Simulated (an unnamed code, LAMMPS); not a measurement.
# How settings change the result for liquid mixture of hexane and H2O at 300 K (232 atoms), part 2 of 2

One fixed geometry of liquid mixture of hexane and H2O at 300 K (232 atoms) is solved on a ladder of settings. A setting counts as converged where the r.m.s. difference of forces stays under 1 % of the r.m.s. force.

unnamed code; Kohn-Sham DFT, PBE+D4, PAW (set soft_2), plane waves.

The cell: 66 C, 162 H and 4 O. The network of contacts between molecules at the start is that of the classical potential that made the cell. The density was typed from a rule of thumb and may lie off the real one at this temperature. Only the Γ point is sampled in the main run, in a cell whose shortest periodic width is 14 Å.

So far. Step 10 (Support functions high): Forces differ from the reference by 6.5 meV/Å r.m.s., 0.73 % of their size, within a tolerance of 1 %; the energy by -3.5 meV/atom and the pressure by -0.035 GPa. It took 3.9 min and 17 cycles; the reference's time can't be set against it, since the two runs asked for unlike analyses. Step 11 (Cutoff 600 eV): Forces differ from the reference by 5.7 meV/Å r.m.s., 0.64 % of their size, within a tolerance of 1 %; the energy by -2.8 meV/atom and the pressure by -0.027 GPa.

**12. The ladder side by side**

Differences are against the plane-wave reference (Kohn-Sham DFT, PBE+D4, PAW (set soft_2), plane waves), whose r.m.s. force component is 0.892 eV/Å. Energies are set beside the reference only for runs with its functional, potentials and electron count. The program adds a Pulay correction for the finite basis to its stress, so pressure follows the cutoff otherwise than in a code without one. Times are for 8 threads of Intel Xeon Platinum 8488C (Sapphire Rapids), shared host. The reference's time includes grids, which some other runs skip.

| run | Δ force, r.m.s. (meV/Å) | share of r.m.s. force (%) | Δ energy (meV/atom) | Δ pressure (GPa) | Δ gap (eV) | cycles | time | host memory (GiB) |
| --- | --- | --- | --- | --- | --- | --- | --- | --- |
| reference | - | - | - | - | - | 9 | 18 s | 3.5 |
| charge +1 (smearing 0.025 eV, spin polarised) | 83.4 | 9.35 | - | - | - | 60 | 95 s | 6.0 |
| functional r2SCAN+D4 (500 eV) | 133 | 14.9 | - | -1.23 | 0.583 | 10 | 40 s | 6.9 |
| functional LDA (no dispersion) | 198 | 22.3 | - | -0.846 | -0.225 | 10 | 15 s | 3.2 |
| k-mesh 2×2×2 | 0.417 | 0.0468 | 0.0195 | -6.0e-4 | -0.0044 | 9 | 2.4 min | 12 |
| cutoff 300 eV | 59.4 | 6.66 | 68.4 | 0.474 | -0.0057 | 9 | 12 s | 2.3 |
| support functions low | 6.53 | 0.732 | -3.47 | -0.0311 | 0.0022 | 10 | 94 s | 6.2 |
| support functions high | 6.51 | 0.730 | -3.48 | -0.0346 | 1.0e-4 | 17 | 3.9 min | 12 |
| cutoff 600 eV | 5.68 | 0.637 | -2.81 | -0.0268 | 2.0e-4 | 9 | 25 s | 5.6 |

**13. What the reference run shows**

With the settings judged, the reference run is read for its physics.

Length of the force by element:

| element | coordination | atoms | mean length of the force (eV/Å) | spread | least | most |
| --- | --- | --- | --- | --- | --- | --- |
| C | all | 66 | 1.96 | 0.757 | 0.505 | 3.78 |
| H | all | 162 | 1.06 | 0.682 | 0.0611 | 4.03 |
| O | all | 4 | 0.957 | 0.161 | 0.728 | 1.15 |

Löwdin charges by element (they lack the spilled electrons, 0.025 e an atom on average):

| element | coordination | atoms | mean charge (e) | spread | least | most |
| --- | --- | --- | --- | --- | --- | --- |
| C | all | 66 | -0.328 | 0.0949 | -0.500 | -0.228 |
| H | all | 162 | 0.187 | 0.0509 | 0.127 | 0.414 |
| O | all | 4 | -0.698 | 0.0233 | -0.735 | -0.672 |

Density of states as counts of states in windows of 1 eV (from the Fermi level), total and the larger projections:

| from (eV) | to (eV) | total | C p | H s | C s | O p |
| --- | --- | --- | --- | --- | --- | --- |
| -10 | -9 | 10.7 | 2.4 | 3.2 | 4.9 | 0.0 |
| -9 | -8 | 13.4 | 3.1 | 4.2 | 5.9 | 0.0 |
| -8 | -7 | 37.3 | 11.6 | 12.8 | 11.8 | 0.3 |
| -7 | -6 | 10.7 | 1.8 | 3.4 | 1.5 | 3.8 |
| -6 | -5 | 15.5 | 9.4 | 4.2 | 0.1 | 1.4 |
| -5 | -4 | 43.8 | 31.2 | 11.2 | 0.4 | 0.0 |
| -4 | -3 | 50.1 | 34.3 | 12.9 | 0.4 | 1.5 |
| -3 | -2 | 51.9 | 33.1 | 14.1 | 0.5 | 3.4 |
| -2 | -1 | 76.7 | 46.2 | 27.1 | 0.5 | 2.2 |
| -1 | 0 | 63.5 | 36.4 | 19.3 | 0.4 | 7.0 |
| 0 | 1 | 2.5 | 1.9 | 0.3 | 0.0 | 0.4 |
| 1 | 5 | 0.0 | 0.0 | 0.0 | 0.0 | 0.0 |

With fixed occupations the program's Fermi level is the highest filled level; weight inside the gap is the broadening of levels at its edges.

Between -19 and -10 eV lie 74 more states.

The levels nearest the highest filled one (over half full), pooled over k-points and spins:

| level less the highest filled one (eV) | occupation |
| --- | --- |
| -0.274 | 2 |
| -0.242 | 2 |
| -0.162 | 2 |
| -0.101 | 2 |
| -0.0766 | 2 |
| 0 | 2 |
| 5.20 | 0 |
| 5.74 | 0 |
| 5.76 | 0 |
| 5.84 | 0 |
| 5.93 | 0 |
| 5.98 | 0 |

Valence density in the ac plane at fractional y = 0.137, with atoms of H and C and O within 0.2 Å of it. It is the smooth field of the valence electrons, not physical close to the nuclei.

Ten steps, logarithmic in the rise over the least value, from '0' (0.0 e/Å³) to '9' (5.3 e/Å³), each cell a mean:
```
000001111124677653100000000000000111211
100011211024675543100123211000001345653
100011100012443211001357642100113588863
100000000000101000002589974210113689752
000000000000000000002479876322344455421
000000000000000000001234444346665221100
000000000001111111100001111357764210000
000000000013543332100000000245542100000
000000000125777654210000000011111100000
110000000124577764200000000000011111001
432100000123567643100000000000001111123
442100000235676531000000000000000011123
221000001235676431000000000000000122222
222210001124554321001111000000001355432
566521012444432110000110001000002366544
677531125665554210000000112221001233345
665311023555566310000012345652100011245
764210001222333210000135666652100012467
776310000000011100000247765432100013577
666420000001112331100123444443100012345
233210000123345663100001134664210000112
000000001245667763100000024664200000000
000001111134677642100000012332100000000
000001111123577642100000000000000000000
```
Columns run along a (13.6 Å), rows up along c (13.6 Å). Atoms in or near the plane, at fractional coordinates: H at (0.70, 0.29), H at (0.59, 0.22), H at (0.71, 0.10), C at (0.98, 0.23), H at (0.05, 0.18), H at (0.88, 0.40), C at (0.37, 0.60), H at (0.30, 0.64), H at (0.23, 0.33), H at (0.40, 0.12), H at (0.80, 0.77), H at (0.94, 0.90), O at (0.60, 0.83), H at (0.66, 0.79).

Electrostatic potential energy in the ac plane at fractional y = 0.137, with atoms of H and C and O within 0.2 Å of it. With pseudopotentials it is smooth inside the atoms' cores, unlike the true potential.

Ten even steps from '0' (-31 eV) to '9' (4 eV), each cell a mean:
```
999999999998400488999999999999999999888
899999999998236888999988999999999987427
899999999999789999999964689999999721037
999999999999999999999800048899999711389
999999999999999999999940102789866888999
999999999999999999999999966886512899999
999999999999999999999999999984468999999
999999999997688999999999999998899999999
999999999995122269999999999999999999999
999999999998700049999999999999999999999
779999999999743489999999999999999999998
779999999997201799999999999999999999998
999999999997313799999999999999999999999
999999999998888999999999999999999845889
764799999888899999999999999999999823888
102799995256688999999999999999999999986
437899998687842799999999987149999999986
158999999999988999999986655469999999841
025899999999999999999960355899999999810
632799999999999889999998888889999999875
988999999998988338999999998658999999999
999999999976621168999999999327999999999
999999999998600289999999999989999999999
999999999998621689999999999999999999999
```
Columns run along a (13.6 Å; values clipped at the 3rd and 97th percentile), rows up along c (13.6 Å). Atoms in or near the plane, at fractional coordinates: H at (0.70, 0.29), H at (0.59, 0.22), H at (0.71, 0.10), C at (0.98, 0.23), H at (0.05, 0.18), H at (0.88, 0.40), C at (0.37, 0.60), H at (0.30, 0.64), H at (0.23, 0.33), H at (0.40, 0.12), H at (0.80, 0.77), H at (0.94, 0.90), O at (0.60, 0.83), H at (0.66, 0.79).

Mean Löwdin charges: C -0.33, H +0.19, O -0.70 e (they miss 1.3 % of the electrons, so they add up to more than the cell's charge). The largest share in the top eV of filled states is C p (58 % of the projected weight), and in the lowest eV of empty states H s (62 % of the projected weight).

**14. Structure statistics**

These statistics describe the geometry on which the runs were made.

Density 0.676 g/cm³, 10.8 Å³ an atom.

g(r), total and by pair (bins of 0.2 Å):

| r (Å) | total | H-H | H-C | H-O | C-C | C-O | O-O |
| --- | --- | --- | --- | --- | --- | --- | --- |
| 0.90 | 0.20 | 0.00 | 0.00 | 8.10 | 0.00 | 0.00 | 0.00 |
| 1.10 | 4.92 | 0.00 | 12.16 | 4.39 | 0.00 | 0.00 | 0.00 |
| 1.30 | 0.00 | 0.00 | 0.00 | 0.00 | 0.00 | 0.00 | 0.00 |
| 1.50 | 0.87 | 0.00 | 0.00 | 0.00 | 10.81 | 0.00 | 0.00 |
| 1.70 | 1.07 | 2.15 | 0.00 | 0.97 | 0.00 | 0.00 | 0.00 |
| 1.90 | 0.35 | 0.67 | 0.02 | 0.46 | 0.00 | 0.00 | 0.00 |
| 2.10 | 1.73 | 0.23 | 4.06 | 0.00 | 0.00 | 0.00 | 0.00 |
| 2.30 | 0.93 | 1.20 | 0.82 | 0.28 | 0.08 | 0.00 | 0.00 |
| 2.50 | 1.30 | 1.98 | 0.25 | 0.00 | 2.91 | 0.00 | 0.00 |
| 2.70 | 1.00 | 0.96 | 1.25 | 0.21 | 0.20 | 0.00 | 49.15 |
| 2.90 | 0.90 | 1.03 | 0.93 | 1.08 | 0.06 | 0.00 | 0.00 |
| 3.10 | 0.83 | 1.25 | 0.47 | 1.11 | 0.14 | 0.00 | 0.00 |
| 3.30 | 0.65 | 0.77 | 0.58 | 0.72 | 0.21 | 0.00 | 11.60 |
| 3.50 | 0.76 | 0.75 | 0.89 | 1.14 | 0.15 | 0.61 | 0.00 |
| 3.70 | 0.73 | 0.79 | 0.64 | 1.24 | 0.63 | 0.55 | 0.00 |
| 3.90 | 0.85 | 0.82 | 0.79 | 0.91 | 1.13 | 1.73 | 0.00 |
| 4.10 | 0.92 | 0.88 | 1.06 | 1.01 | 0.49 | 0.23 | 15.40 |
| 4.30 | 0.98 | 0.99 | 0.99 | 0.83 | 0.85 | 1.01 | 0.00 |
| 4.50 | 1.04 | 1.02 | 1.04 | 0.77 | 1.11 | 1.50 | 0.00 |
| 4.70 | 1.12 | 1.17 | 1.06 | 1.10 | 1.23 | 0.52 | 0.00 |
| 4.90 | 1.05 | 1.00 | 1.04 | 1.23 | 1.37 | 0.62 | 0.00 |
| 5.10 | 1.03 | 1.03 | 0.99 | 1.18 | 1.10 | 1.75 | 0.00 |
| 5.30 | 1.10 | 1.06 | 1.16 | 0.71 | 1.12 | 0.95 | 0.00 |
| 5.50 | 1.01 | 0.98 | 0.95 | 0.91 | 1.55 | 0.63 | 0.00 |
| 5.70 | 1.06 | 1.04 | 1.09 | 0.94 | 1.11 | 1.40 | 0.00 |
| 5.90 | 1.04 | 0.99 | 1.08 | 1.14 | 1.04 | 0.87 | 0.00 |
| 6.10 | 1.06 | 0.98 | 1.09 | 1.25 | 1.25 | 1.11 | 0.00 |
| 6.30 | 0.98 | 0.96 | 1.00 | 0.85 | 1.03 | 1.42 | 0.00 |

Bonds by pair of elements; cutoffs follow the first minimum of g(r), held within bounds set by covalent radii, and pairs that aren't listed don't count as bonded:

| pair A-B | cutoff (Å) | bonds | mean length (Å) | spread (Å) | shortest (Å) | B about A | A about B |
| --- | --- | --- | --- | --- | --- | --- | --- |
| H-C | 1.34 | 154 | 1.09 | 0.033 | 1.01 | 0.951 | 2.33 |
| H-O | 1.21 | 8 | 1 | 0 | 1 | 0.049 | 2 |
| C-C | 1.85 | 55 | 1.52 | 0.028 | 1.45 | 1.67 | 1.67 |

How many atoms have how many bonded neighbours:

| element | mean | 1 | 2 | 4 |
| --- | --- | --- | --- | --- |
| C | 4 | 0 | 0 | 66 |
| H | 1 | 162 | 0 | 0 |
| O | 2 | 0 | 4 | 0 |

Bond angles, per cent of each kind in bins of 5°:

| angle (°) | C-C-H | H-C-H | C-C-C |
| --- | --- | --- | --- |
| 95–100 | 0.4 | 4.5 | 0.0 |
| 100–105 | 11.2 | 14.5 | 2.3 |
| 105–110 | 44.6 | 41.8 | 36.4 |
| 110–115 | 38.0 | 34.5 | 50.0 |
| 115–120 | 5.4 | 4.5 | 11.4 |
| 120–125 | 0.4 | 0.0 | 0.0 |

Bond angles (no mean is given where the spread exceeds 20°):

| angle | count | mean (°) | spread (°) |
| --- | --- | --- | --- |
| C-C-H | 242 | 110 | 3.6 |
| H-C-H | 110 | 108 | 4.3 |
| C-C-C | 44 | 111 | 3.4 |
| H-O-H | 4 | 110 | 0 |

Counting bonds as in the table, all C atoms have 4, all H atoms have 1 and all O atoms have 2 bonded neighbours. The C-C-H angle averages 110° with a spread of 4°.

A closer look about H176, which bears the longest force: 14 atoms, nearest first, numbered in the order of the input, with positions taken from that point.

| atom | x | y | z | distance (Å) | bonds | Löwdin charge (e) | Fx | Fy | Fz (eV/Å) |
| --- | --- | --- | --- | --- | --- | --- | --- | --- | --- |
| H176 | 0.00 | 0.00 | 0.00 | 0.00 | 1 | 0.21 | -3.95 | -0.61 | 0.54 |
| C165 | 0.96 | 0.17 | -0.23 | 1.01 | 4 | -0.28 | 1.45 | 2.61 | -0.18 |
| H177 | 0.95 | 0.49 | -1.31 | 1.70 | 1 | 0.15 | 0.32 | 0.13 | 0.96 |
| C164 | 1.65 | -1.13 | -0.12 | 2.00 | 4 | -0.26 | 1.72 | 0.00 | 0.27 |
| C166 | 1.39 | 1.31 | 0.77 | 2.06 | 4 | -0.50 | 0.82 | -1.33 | -2.80 |
| H175 | 1.43 | -1.64 | 0.81 | 2.33 | 1 | 0.17 | -0.55 | -0.34 | 0.50 |
| H174 | 1.28 | -1.69 | -0.98 | 2.33 | 1 | 0.18 | 0.31 | -0.69 | -0.04 |
| H39 | -1.39 | 1.99 | -0.05 | 2.42 | 1 | 0.18 | 0.29 | -0.59 | 0.06 |
| H178 | 0.81 | 2.18 | 0.72 | 2.43 | 1 | 0.20 | -1.55 | 1.51 | -0.50 |
| H180 | 1.36 | 1.05 | 1.78 | 2.47 | 1 | 0.20 | 0.23 | -1.00 | 1.86 |
| H179 | 2.36 | 1.65 | 0.46 | 2.92 | 1 | 0.19 | 1.00 | 0.21 | 0.28 |
| H33 | -0.27 | 2.22 | -1.90 | 2.93 | 1 | 0.16 | 0.45 | 0.60 | 0.66 |
| H229 | -1.51 | -2.71 | -1.12 | 3.30 | 1 | 0.41 | -1.16 | 0.67 | -0.68 |
| C163 | 3.17 | -0.91 | -0.17 | 3.30 | 4 | -0.27 | 0.20 | -1.18 | 0.45 |

The column of bonds counts only the pairs H-C within 1.34 Å, H-O within 1.21 Å, C-C within 1.85 Å; other neighbours, such as metal atoms beside each other in a compound, aren't counted, and periodic images can show an atom twice.

**15. Summary of results**

| Quantity | Value |
| --- | --- |
| free energy per atom | -92.4389 eV/atom |
| pressure | 2.049 GPa |
| r.m.s. force component | 0.8918 eV/Å |
| gap (highest filled to lowest empty level) | 5.197 eV |
| wall time of the 9 DFT runs | 11 min |

**Reading.** Tightening the reference moves its forces by 0.64 % with a cutoff of 600 eV and 0.047 % with the k-mesh 2×2×2, within the tolerance. Of the other numerical variants, support functions high (0.73 %) and support functions low (0.73 %) stay within 1 % of the reference; cutoff 300 eV (6.7 %) lies over 1 %. Among the changes of functional, dispersion, potentials or spin set against this reference, functional LDA (no dispersion) moves the forces most, by 198 meV/Å r.m.s. (22 %). At 232 atoms the fastest of the runs at a preset level, support functions low, takes roughly 5.2 times the time of plane waves (whose run also made extra analyses, so the like-for-like ratio is larger), in 10 SCF cycles against 9. Differences between support functions and plane waves include what basis error the plane-wave run still has.

In the run with charge +1 (smearing 0.025 eV, spin polarised): the moment of 0.59 μB falls short of a whole electron because smearing spreads the odd electron over both spins. In the reference run: filled and empty levels are parted by 5.20 eV (at Γ alone); a semilocal functional tends to put such gaps too low. In a disordered cell it changes from sample to sample and from frame to frame. Counting bonds as in the table, all C atoms have 4, all H atoms have 1 and all O atoms have 2 bonded neighbours.

What to keep in mind: In the spin-polarised runs the search for a state of lower energy was switched off. The force components of 0.89 eV/Å r.m.s. come partly from thermal motion and partly from the difference between the classical potential and DFT, above all in bond lengths inside molecules. The pressure of 2.0 GPa is that of one thermal frame, in which the classical model's bond lengths enter as well as the volume, without the kinetic term and with the strain of bonds inside molecules. Charged cells carry a uniform neutralising background, with no correction for images.

[Logs are printed without paths, hosts, clocks, repeated set-up lines and the standing remarks that a program may print on its own settings, such as how far it seeks lower states.]

[Hosts, paths, dates, database ids (printed as entryN), source tags and the programs' standing remarks are cut or masked in the printed files.]
